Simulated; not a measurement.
**NbSi2P4 bilayer (AA') in a perpendicular field**

Aim: how the NbSi2P4 bilayer (AA') screens a field along its normal, and what the field does to its bands. A positive field points along +c.

Calculated with an electronic-structure code; plane-wave DFT, PBE-D3(BJ), built-in PAW.

## 1. Set-up

The cell holds 14 atoms: 8 P, 4 Si and 2 Nb. Cell: a = 3.480 Å, b = 3.480 Å, c = 71.642 Å, α = 90.0°, β = 90.0°, γ = 120.0°. Regions: layer 1: NbSi2P4, 7 atoms (4 P, 2 Si and 1 Nb); layer 2: NbSi2P4, 7 atoms (4 P, 2 Si and 1 Nb). Vacuum lies along c.

## 2. Relaxation

The starting cell is a guess, so the in-plane lattice and the atoms are relaxed first, with the slab cut off from its images along the normal.

The input, input.yaml:

```yaml
crystal:
  lattice:
    - [3.48, 0.0, 0.0]
    - [-1.74, 3.0137684052, 0.0]
    - [0.0, 0.0, 71.6416399219]
  atoms:
    - { symbol: P, position: [0.0, 0.0, 0.3580320052] }
    - { symbol: Si, position: [0.3333333333, 0.6666666667, 0.367027301] }
    - { symbol: P, position: [0.3333333333, 0.6666666667, 0.3964794465] }
    - { symbol: Nb, position: [0.0, 0.0, 0.4178493124], spin: 1.0 }
    - { symbol: P, position: [0.3333333333, 0.6666666667, 0.4392191784] }
    - { symbol: Si, position: [0.3333333333, 0.6666666667, 0.4686713238] }
    - { symbol: P, position: [0.0, 0.0, 0.4776666196] }
    - { symbol: P, position: [0.3333333333, 0.6666666667, 0.5223333804] }
    - { symbol: Si, position: [0.0, 0.0, 0.5313286762] }
    - { symbol: P, position: [0.0, 0.0, 0.5607808216] }
    - { symbol: Nb, position: [0.3333333333, 0.6666666667, 0.5821506876], spin: -1.0 }
    - { symbol: P, position: [0.0, 0.0, 0.6035205535] }
    - { symbol: Si, position: [0.0, 0.0, 0.632972699] }
    - { symbol: P, position: [0.3333333333, 0.6666666667, 0.6419679948] }
  periodic: [true, true, false]
magnetization:
  spin_polarized: true
kpoints:
  mp_grid: { grid: [12, 12, 1] }
hamiltonian:
  xc: pbe
  dispersion: d3bj
scf:
  occupations: { method: fermi_dirac, width: 0.05 }
  convergence: { dr2_threshold: 1.0e-09 }
relax:
  f_tol: 0.004
  max_steps: 90
  cell: {}
output:
  write_potential: true
  write_density: true
  volumetric_format: npy
```

Run with:

```sh
> dft run input.yaml --threads 4 --pin off --max-ram 12288MiB --backend cpu --events-out ev --progress --plain --runs-dir out
```

Numbers of over 12 decimals in the logs are rounded to 6 here.

The log of the run:

```text
Warning: relax.cell: scf.convergence.dr2_threshold = 1e-9 eV is looser than the 1.52072237296e-10 eV advised for a relaxation that steers and ends on the stress (1e-10 eV for each atom of the cell: 14, times the square of relax.cell.stress_2d_tol = 0.05 N/m over 30.3 Å (the atoms' height at the walk's start and 5 Å past either face), 1.648e-2 GPa, over a crystal's default 0.05). What an SCF threshold leaves in a stress goes as its square root, and in the free energy as the threshold itself, and one threshold admits the most on a small cell: [figures from the program's tests cut] Set scf.convergence.dr2_threshold to 1.52072237296e-10 eV or tighter. [rest of the remark cut]
Engine: dft, x86_64-unknown-linux-gnu
Pseudopotentials: kind: paw
Pseudopotential: P, paw, valence charge 5, recommended cutoff 420 eV (normal), P.paw
Pseudopotential: Si, paw, valence charge 4, recommended cutoff 420 eV (normal), Si.paw
Pseudopotential: Nb, paw, valence charge 13, recommended cutoff 420 eV (normal), Nb.paw
Functional definition: PBE
  parameter kappa = 0.804
  parameter beta = 0.066725
  exchange = pbe_x(kappa = kappa, mu = beta*pi^2/3)
  correlation = pbe_c(beta = beta)
Crystal: 14 atoms, lattice volume = 751.371 Å³
Basis set: ecut = 420 eV, 14609 PW (Γ), exchange–correlation on 48×48×960 points (8 copies of the dense FFT grid, shifted against one another)
Bands: 56, of which v1, the nominal top of the filled ones, is band 41 counted from 1 (40 counted from 0)
Symmetry: 6 space group operations
Space group: P3m1 (ITA 156), of the structure as read, at distance tolerance 9.1e-5 Å
Magnetic group: BNS 164.87 (UNI 1317), of the structure as read, at distance tolerance 9.1e-5 Å
k-points: 19 of 144 (time reversal used)
Non-local potential: P, projectors of the file, l = 0: 2, l = 1: 2, l = 2: 2
Non-local potential: Si, projectors of the file, l = 0: 2, l = 1: 2, l = 2: 2
Non-local potential: Nb, projectors of the file, l = 0: 3, l = 1: 2, l = 2: 2, l = 3: 1
PAW form: soft (Blöchl's): semilocal exchange-correlation on the pseudo side does not see the compensation charge
PAW one-centre angular grid: P, 110 points (default); XC on 64 Gauss nodes
PAW one-centre angular grid: Si, 110 points (default); XC on 64 Gauss nodes
PAW one-centre angular grid: Nb, 590 points (default); XC on 64 Gauss nodes
Initial density: superposition of atomic densities (neutral atoms: chi_scale 0, normalization atom)
Starting moments: Σ|m| = 2 μB on 2 of 14 sites
Starting magnetic order: antiferromagnet; an inversion exchanges its spin sublattices: spin-degenerate at every k-point
Initial wavefunctions: pseudopotential atomic-orbital guess
Functional: x = pbe(κ = 0.804, μ = 0.219515), c = pbe(β = 0.066725)
SCF iter   1: F=—  HF=-17702.859540 eV  |F-HF|=—  |Δ(HF+E_count)|=         —  Δρ=1.88e-2 (↑1.88e-2 ↓1.88e-2)  dr2=1.46e1  dr2_m=7.02e-2  M=0.000 μB ∫|m|=1.481 μB  β_m=0.30  ethr=3.10e-3  ⟨swp⟩=13.5  Hψ=16751  notcnv=0  defer=108
Mixer restart at iter 1: flushing history
preconditioner: auto → LDOS  [metal: Δε(μ)=0.047 eV  Ē_g=8.612 eV  σ=0.050 eV  W_gap=0.23  n_scr=42 (ndim 8)  ℏωp=11.0 eV  f_vac=0.656  D(μ)=4.42/eV (n_scr^D=22)]
spin=Collinear: LDOS preconditioning applied to the charge; magnetization (m = ρ↑ − ρ↓) channel mixes plain (no charge-response kernel on spin).
SCF iter   2: F=—  HF=-17700.540555 eV  |F-HF|=—  |Δ(HF+E_count)|=    2.32e0  Δρ=1.19e-2 (↑1.19e-2 ↓1.19e-2)  dr2=4.68e0  dr2_m=3.69e-2  M=0.000 μB ∫|m|=1.397 μB  β_m=0.50  ethr=3.10e-3  ⟨swp⟩=4.4  Hψ=5115  notcnv=0  defer=284
SCF iter   3: F=—  HF=-17699.763937 eV  |F-HF|=—  |Δ(HF+E_count)|=   7.77e-1  Δρ=2.99e-3 (↑2.99e-3 ↓2.99e-3)  dr2=1.30e-1  dr2_m=8.84e-3  M=0.000 μB ∫|m|=1.144 μB  β_m=0.61  ethr=3.10e-3  ⟨swp⟩=3.5  Hψ=4620  notcnv=0  defer=284
SCF iter   4: F=—  HF=-17699.847722 eV  |F-HF|=—  |Δ(HF+E_count)|=         —  Δρ=1.80e-3 (↑1.80e-3 ↓1.80e-3)  dr2=1.39e-2  dr2_m=2.01e-2  M=-0.000 μB ∫|m|=0.664 μB  β_m=0.61  ethr=1.59e-4  ⟨swp⟩=4.9  Hψ=5561  notcnv=0  defer=218
SCF iter   5: F=—  HF=-17699.852279 eV  |F-HF|=—  |Δ(HF+E_count)|=   4.56e-3  Δρ=1.06e-3 (↑1.06e-3 ↓1.06e-3)  dr2=1.47e-3  dr2_m=7.60e-3  M=-0.000 μB ∫|m|=0.509 μB  β_m=0.81  ethr=1.70e-5  ⟨swp⟩=3.4  Hψ=4987  notcnv=0  defer=218
SCF iter   6: F=—  HF=-17699.858423 eV  |F-HF|=—  |Δ(HF+E_count)|=   6.14e-3  Δρ=5.95e-4 (↑5.94e-4 ↓5.95e-4)  dr2=4.89e-3  dr2_m=2.19e-3  M=-0.000 μB ∫|m|=0.324 μB  β_m=0.81  ethr=1.79e-6  ⟨swp⟩=4.0  Hψ=5633  notcnv=0  defer=218
SCF iter   7: F=—  HF=-17699.859957 eV  |F-HF|=—  |Δ(HF+E_count)|=   1.53e-3  Δρ=2.43e-4 (↑2.43e-4 ↓2.43e-4)  dr2=8.09e-5  dr2_m=3.95e-4  M=-0.000 μB ∫|m|=0.160 μB  β_m=0.90  ethr=1.79e-6  ⟨swp⟩=3.1  Hψ=4526  notcnv=0  defer=218
SCF iter   8: F=—  HF=-17699.860825 eV  |F-HF|=—  |Δ(HF+E_count)|=   8.68e-4  Δρ=7.98e-5 (↑7.96e-5 ↓7.98e-5)  dr2=1.35e-4  dr2_m=3.55e-5  M=-0.000 μB ∫|m|=0.049 μB  β_m=0.81  ethr=9.87e-8  ⟨swp⟩=4.9  Hψ=6753  notcnv=0  defer=218
SCF iter   9: F=—  HF=-17699.860882 eV  |F-HF|=—  |Δ(HF+E_count)|=   5.69e-5  Δρ=2.49e-5 (↑2.47e-5 ↓2.49e-5)  dr2=1.26e-5  dr2_m=2.81e-6  M=-0.000 μB ∫|m|=0.011 μB  β_m=0.83  ethr=9.87e-8  ⟨swp⟩=3.0  Hψ=4526  notcnv=0  defer=218
SCF iter  10: F=—  HF=-17699.861025 eV  |F-HF|=—  |Δ(HF+E_count)|=   1.43e-4  Δρ=8.84e-6 (↑8.75e-6 ↓8.84e-6)  dr2=6.92e-7  dr2_m=4.19e-7  M=-0.000 μB ∫|m|=0.004 μB  β_m=0.88  ethr=1.53e-8  ⟨swp⟩=3.3  Hψ=4979  notcnv=0  defer=218
SCF iter  11: F=—  HF=-17699.861027 eV  |F-HF|=—  |Δ(HF+E_count)|=   1.68e-6  Δρ=2.57e-6 (↑2.57e-6 ↓2.38e-6)  dr2=6.72e-8  dr2_m=3.27e-8  M=-0.000 μB ∫|m|=0.001 μB  β_m=0.89  ethr=8.44e-10  ⟨swp⟩=3.2  Hψ=4984  notcnv=0  defer=218
SCF iter  12: F=—  HF=-17699.861027 eV  |F-HF|=—  |Δ(HF+E_count)|=   1.16e-7  Δρ=8.26e-7 (↑8.10e-7 ↓8.26e-7)  dr2=1.27e-8  dr2_m=2.66e-9  M=-0.000 μB ∫|m|=0.000 μB  β_m=0.83  ethr=8.19e-11  ⟨swp⟩=3.2  Hψ=4723  notcnv=0  defer=218
SCF iter  13: F=—  HF=-17699.861027 eV  |F-HF|=—  |Δ(HF+E_count)|=   1.21e-8  Δρ=2.95e-7 (↑2.95e-7 ↓2.94e-7)  dr2=1.24e-9  dr2_m=3.97e-10  M=-0.000 μB ∫|m|=0.000 μB  β_m=0.81  ethr=1.55e-11  ⟨swp⟩=2.9  Hψ=4446  notcnv=0  defer=218
SCF iter  14: F=-17699.861027 eV  HF=-17699.861027 eV  |F-HF|=1.81e-9  |Δ(HF+E_count)|=   6.66e-9  Δρ=6.72e-8 (↑6.59e-8 ↓6.72e-8)  dr2=1.43e-10  dr2_m=1.84e-11  M=-0.000 μB ∫|m|=0.000 μB  ethr=1.22e-12  ⟨swp⟩=8.6  Hψ=17338  notcnv=0
[...]
SCF iter   2: F=—  HF=-17703.236033 eV  |F-HF|=—  |Δ(HF+E_count)|=   1.16e-4  Δρ=4.60e-7 (↑4.53e-7 ↓4.60e-7)  dr2=1.60e-8  dr2_m=1.80e-11  M=-0.000 μB ∫|m|=0.000 μB  β_m=0.30  ethr=1.54e-11  ⟨swp⟩=6.1  Hψ=8850  notcnv=0
SCF iter   3: F=—  HF=-17703.236033 eV  |F-HF|=—  |Δ(HF+E_count)|=  1.38e-10  Δρ=2.51e-7 (↑2.46e-7 ↓2.51e-7)  dr2=2.54e-9  dr2_m=1.83e-11  M=-0.000 μB ∫|m|=0.000 μB  β_m=0.33  ethr=1.54e-11  ⟨swp⟩=2.1  Hψ=2782  notcnv=0
iter 4 met the thresholds in force, and the SCF goes on: an eigenvalue changes by 0.09 meV, over its tolerance of 0.05 meV (output.eigenvalues, Limitations)
SCF iter   4: F=-17703.236033 eV  HF=-17703.236033 eV  |F-HF|=2.74e-9  |Δ(HF+E_count)|=  8.40e-10  Δρ=1.41e-7 (↑1.41e-7 ↓1.41e-7)  dr2=4.56e-10  dr2_m=7.41e-12  M=-0.000 μB ∫|m|=0.000 μB  β_m=0.67  ethr=1.22e-12  ⟨swp⟩=18.4  Hψ=19997  notcnv=0
SCF iter   5: F=-17703.236033 eV  HF=-17703.236033 eV  |F-HF|=7.49e-10  |Δ(HF+E_count)|=   1.55e-9  Δρ=3.71e-8 (↑3.41e-8 ↓3.71e-8)  dr2=5.70e-11  dr2_m=2.35e-12  M=-0.000 μB ∫|m|=0.000 μB  ethr=1.00e-12  ⟨swp⟩=7.8  Hψ=14408  notcnv=0
the starting moments were not kept: the SCF closed with an absolute magnetisation of 1.9e-5 μB, where they sum to 2 μB in size (2 sites). That is at most 0.1 of that sum. Measured as dr2_m measures the in/out step, that magnetisation stands 2.4e-11 eV from none, at or under the dr2_threshold of 1.0e-9 eV: it is no larger than a step whose dr2_m would equal this threshold.
SCF 9 converged in 5 iterations: F = -17703.236033 eV  dr2 = 5.70e-11
relax step   9: F+E_penalty+E_count = -17703.23603294 eV  Δ(F+E_penalty+E_count) = +2.272e-5 eV  max|allowed force component| = 1.329e-3 eV/Å  Δτ_max = 0.0000 Å  P = -0.017 N/m  Ω = 750.864 Å³  fix = [c, alpha, beta]  reactions: c -0.000 N/m  stress off target by 1.72e-2 N/m on what of the cell is left free  SCF on the basis re-selected at this cell (its energy is not comparable with the rows above)  (5 SCF iters)
basis re-selected at this cell: Δ(F+E_penalty+E_count) = +2.272e-5 eV, ΔP = -0.005 N/m vs the last step (what re-selecting the basis moved, of the pressure what is left beyond the Pulay correction that the steps carried, after the strain that the cell walked since its last selection, with what the two solves' SCF thresholds leave and, on support functions, any second-order correction that the steps lacked; it is no m [...]
WARN: The output density's exchange-correlation potential varies sharply where the density is thin. Do not read a vacuum level from v_tot or v_xc, or from such a field of the output density. On a cell that repeats whose density bears no net charge and no dipole along the vacuum's axis use v_es (v_loc + v_h of the components); under efield.dipole_correction with no amplitude use v_es + v_field, which holds any externa [...]
SCF converged after 5 iterations
an eigenvalue changed by more than its tolerance at an iteration that met the thresholds in force, so the SCF went on 1 time: the last check found none over its tolerance
Magnetization: -0.0000 μB (41.0000 up, 41.0000 down)
Absolute magnetization: 0.0000 μB (∫|ρ↑−ρ↓|, with the PAW one-centre terms)
Spin contamination: 0.0000 ħ² per cell (⟨S²⟩ above its minimum at these occupations)
Per-site moments (μB) at R_I (Å): [(-9.092232507822569e-8, 0.928508), (-1.1908317521994864e-7, 0.922097), (8.58507183094121e-9, 0.922097), (-4.418099521619696e-6, 1.031288), (5.2245392218452624e-8, 0.921535), (-1.0945996631813371e-7, 0.921535), (-6.88795893680097e-8, 0.928274), (4.29584198558553e-8, 0.928274), (1.4407416394210433e-7, 0.921535), (-6.289004823207308e-8, 0.921535), (4.409132853597661e-6, 1.031288), (-2.3907447354127462e-8, 0.922097), (1.5091223499700918e-7, 0.922097), (7.166386168665516e-8, 0.928508)]
Free energy (F): -17703.236033 eV
Harris-Foulkes:  -17703.236033 eV  (|F-HF|=7.49e-10)
Internal energy: -17703.189392 eV  (E = F + TS)
E sigma→0 (E₀):  -17703.212712 eV
Entropy (-TS):   -0.046641 eV (-3.332 meV/atom)
Fermi energy:    -5.509488 eV
--- Per-component energies (eV) ---
  E_band       = -1368.054202
  E_kinetic    = 1523.427989
  E_local      = -582109.950475  (includes V_loc(G=0)·N_el)
  E_nonlocal   = 612.921773
  E_hartree    = 289997.623995
  E_xc         = -1068.464097
  E_vxc        = -1105.128292  (∫ρ·V_xc dr)
  E_paw        = -12752.523377  (= ΣΔE_a)
  E_vpaw       = -284.573921  (= ΣTr[D̂ρ^β])
  E_aug_tail   = 0.000065  (compensation charges beyond the density's cutoff)
  E_ewald      = 286099.132496
  E_disp       = -5.357760  (pairwise vdW)
  E_smearing   = -0.046641  (= −TS)
  E_closure    = -0.000000  (closes the sum)
  Σ components = -17703.236033   (vs F -17703.236033, Δ=0.00e0)
--- Forces (eV/Å), atoms counted from 1 ---
  atom   1  P      0.00000000     0.00000000    -0.00132856
  atom   2  Si     0.00000000    -0.00000000     0.00091873
  atom   3  P      0.00000000     0.00000000     0.00084402
  atom   4  Nb    -0.00000000     0.00000000    -0.00020585
  atom   5  P     -0.00000000     0.00000000    -0.00074003
  atom   6  Si     0.00000000    -0.00000000    -0.00085615
  atom   7  P     -0.00000000     0.00000000     0.00070347
  atom   8  P      0.00000000    -0.00000000    -0.00070337
  atom   9  Si     0.00000000     0.00000000     0.00085640
  atom  10  P      0.00000000    -0.00000000     0.00074010
  atom  11  Nb     0.00000000    -0.00000000     0.00020566
  atom  12  P      0.00000000    -0.00000000    -0.00084468
  atom  13  Si     0.00000000     0.00000000    -0.00091861
  atom  14  P      0.00000000    -0.00000000     0.00132899
  max |Σ_I F_I| component: 1.04e-7 eV/Å
--- 2D stress c σ (N/m, compression-positive) ---
       -0.017188      -0.000000      -0.000000
       -0.000000      -0.017188       0.000000
       -0.000000       0.000000      -0.000000
  P = ½ c Tr σ = -0.0172 N/m
--- Band table (eV; the first three rows and the last of 38) ---
  k-point 0 ↑: bands = [... 37 lower, -5.8994, -5.8851, -5.8851, -5.3169, -4.8909, -2.6238, -2.6238, -2.5907, ... 11 higher]
  k-point 1 ↑: bands = [... 37 lower, -6.0236, -5.9765, -5.8834, -5.2785, -4.9684, -2.8500, -2.7379, -2.6965, ... 11 higher]
  k-point 2 ↑: bands = [... 37 lower, -6.3523, -6.2697, -6.0721, -5.3717, -5.2626, -3.3052, -3.0876, -3.0821, ... 11 higher]
  k-point 18 ↓: bands = [... 37 lower, -6.9165, -6.1428, -6.1428, -4.8074, -4.7467, -3.8384, -3.5070, -3.5070, ... 11 higher]
  the weakly bound empty levels are not read free of the cell's end (no_gap_told)
--- Relaxed structure (8 steps of the walk, 8 accepted, 1 SCFs on fresh bases) ---
  F+E_penalty+E_count = -17703.23603294 eV   max|allowed force component| = 1.329e-3 eV/Å   (the final SCF, on the basis selected at the relaxed cell)
  cell:  # Å, volume = 750.8638 Å³
    - [3.478824, 0, 0]
    - [-1.739412, 3.012750, 0]
    - [0, 0, 71.6416399219]
  atoms:
    - { symbol: P, position: [-4.8134565711486226e-18, -4.663434729754619e-17, 0.347089] }
    - { symbol: Si, position: [0.333333, 0.666667, 0.361273] }
    - { symbol: P, position: [0.333333, 0.666667, 0.392475] }
    - { symbol: Nb, position: [-1.9741782398781505e-18, -4.0955790635005244e-17, 0.413361] }
    - { symbol: P, position: [0.333333, 0.666667, 0.434142] }
    - { symbol: Si, position: [0.333333, 0.666667, 0.465325] }
    - { symbol: P, position: [8.027379216224901e-19, -3.540195831200396e-17, 0.479492] }
    - { symbol: P, position: [0.333333, 0.666667, 0.520508] }
    - { symbol: Si, position: [1.4719030575816375e-18, -3.406362804008567e-17, 0.534675] }
    - { symbol: P, position: [2.2333786867330287e-18, -3.25406767817829e-17, 0.565858] }
    - { symbol: Nb, position: [0.333333, 0.666667, 0.586639] }
    - { symbol: P, position: [1.761268310067104e-18, -3.348489753511475e-17, 0.607525] }
    - { symbol: Si, position: [2.5311083913887462e-18, -3.194521737247145e-17, 0.638727] }
    - { symbol: P, position: [0.333333, 0.666667, 0.652911] }
```

It took 5 min on 4 threads of Intel Xeon 6975P-C (Granite Rapids), shared host; peak memory 2.2 GiB.

The steps of the relaxation:

```tsv
step	energy less that of the first step (eV)	largest force component (eV/Å)	volume (Å³)
1	0.0000	3.5113	751.37
2	-2.7068	1.5735	756.38
3	-3.2024	0.4497	753.33
4	-3.3357	0.1408	755.43
5	-3.3698	0.0432	752.20
6	-3.3736	0.1522	751.31
7	-3.3750	0.0137	750.71
8	-3.3750	0.0013	750.86
9*	-3.3750	0.0013	750.86
```

Relaxation steps marked * repeat the geometry before them on a plane-wave basis chosen anew for their cell, so energy and pressure can jump there.

The run keeps the 6 symmetry operations that it works with, so distortions that break them were not tested.

```tsv
cell as run	before	after	change
a (Å)	3.480	3.479	-0.0 %
b (Å)	3.480	3.479	-0.0 %
```

The atoms that moved most (Å, along periodic axes as changes of fractional coordinates times the final cell, across vacuum about the mean position):

```tsv
atom	dx	dy	dz	length
P1	0.000	0.000	-0.784	0.784
P14	0.000	0.000	0.784	0.784
Si2	0.000	0.000	-0.412	0.412
Si13	0.000	0.000	0.412	0.412
P10	0.000	0.000	0.364	0.364
P5	0.000	0.000	-0.364	0.364
Nb11	0.000	0.000	0.322	0.322
Nb4	0.000	0.000	-0.322	0.322
```

Numbers from this step:

| Quantity | Value |
| --- | --- |
| energy at zero smearing | -17703.2127 eV |

The lattice constant a goes from 3.480 to 3.479 Å.

[end of part 1 of 3]

[Logs are printed without paths, hosts, clocks, repeated set-up lines and the standing remarks that a program may print on its own settings, such as how far it seeks lower states.]

[Hosts, paths, dates, database ids (printed as entryN), source tags and the programs' standing remarks are cut or masked in the printed files.]

[Maps of the electrostatic potential energy from the program leave out the sawtooth potential of an applied field or a dipole correction, so their vacuum need not be flat; planar profiles and work functions include it.]
